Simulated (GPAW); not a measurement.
# Calculated records

### Work function of Cr2C(OH)2 MXene monolayer at several levels

The cell holds 7 atoms: 2 H, 2 O, 2 Cr and 1 C. Cell: a = 3.008 Å, b = 3.008 Å, c = 20.531 Å, α = 90.0°, β = 90.0°, γ = 120.0°. Vacuum lies along c.

```xyz
7
Lattice="3.0076 0.0000 0.0000 -1.5038 2.6046 0.0000 0.0000 0.0000 20.5314" Properties=species:S:1:pos:R:3
H     0.0000    1.7364    7.0000
O     0.0000    1.7364    7.9737
Cr    1.5038    0.8682    9.1948
C     0.0000    0.0000   10.2657
Cr    0.0000    1.7364   11.3366
O     1.5038    0.8682   12.5577
H     1.5038    0.8682   13.5314
```

```yaml
method: GPAW, PAW setups; slab in vacuum (and 2 further levels or steps)
program: GPAW 26.7.0
settings_of_one_run: mode pw, cutoff 500 eV, PBE, k mesh (12, 12), fermi-dirac smearing, smearing width 0.05 eV, nbands 160, dipole on, probe 4.8 Å, vac 7 Å, collinear spin, starting moments 0 0 2 0 2 0 0 μB
cost: 10 runs, 72 min in all on 1 thread of Arm Neoverse V1, shared host (the runs of this entry)
notes: One magnetic start was tried; another order may lie lower. The layer’s cell and atoms come from the relaxation; spin-orbit coupling and temperature are left out.
work_function_both_faces: 1.70 eV
dipole_along_the_normal: 2.3e-4 e Å, near the numerical noise
```

With plane waves and PBE the work function is 1.70 eV on the upper face and 1.70 eV on the lower. Over the sound runs of the table the upper face's work function spans 0.8313 (lcao) to 2.758 eV (vdW-DF2).

[Logs are printed without paths, hosts, clocks, repeated set-up lines and the standing remarks that a program may print on its own settings, such as how far it seeks lower states.]

[Hosts, paths, dates, database ids (printed as entryN), source tags and the programs' standing remarks are cut or masked in the printed files.]
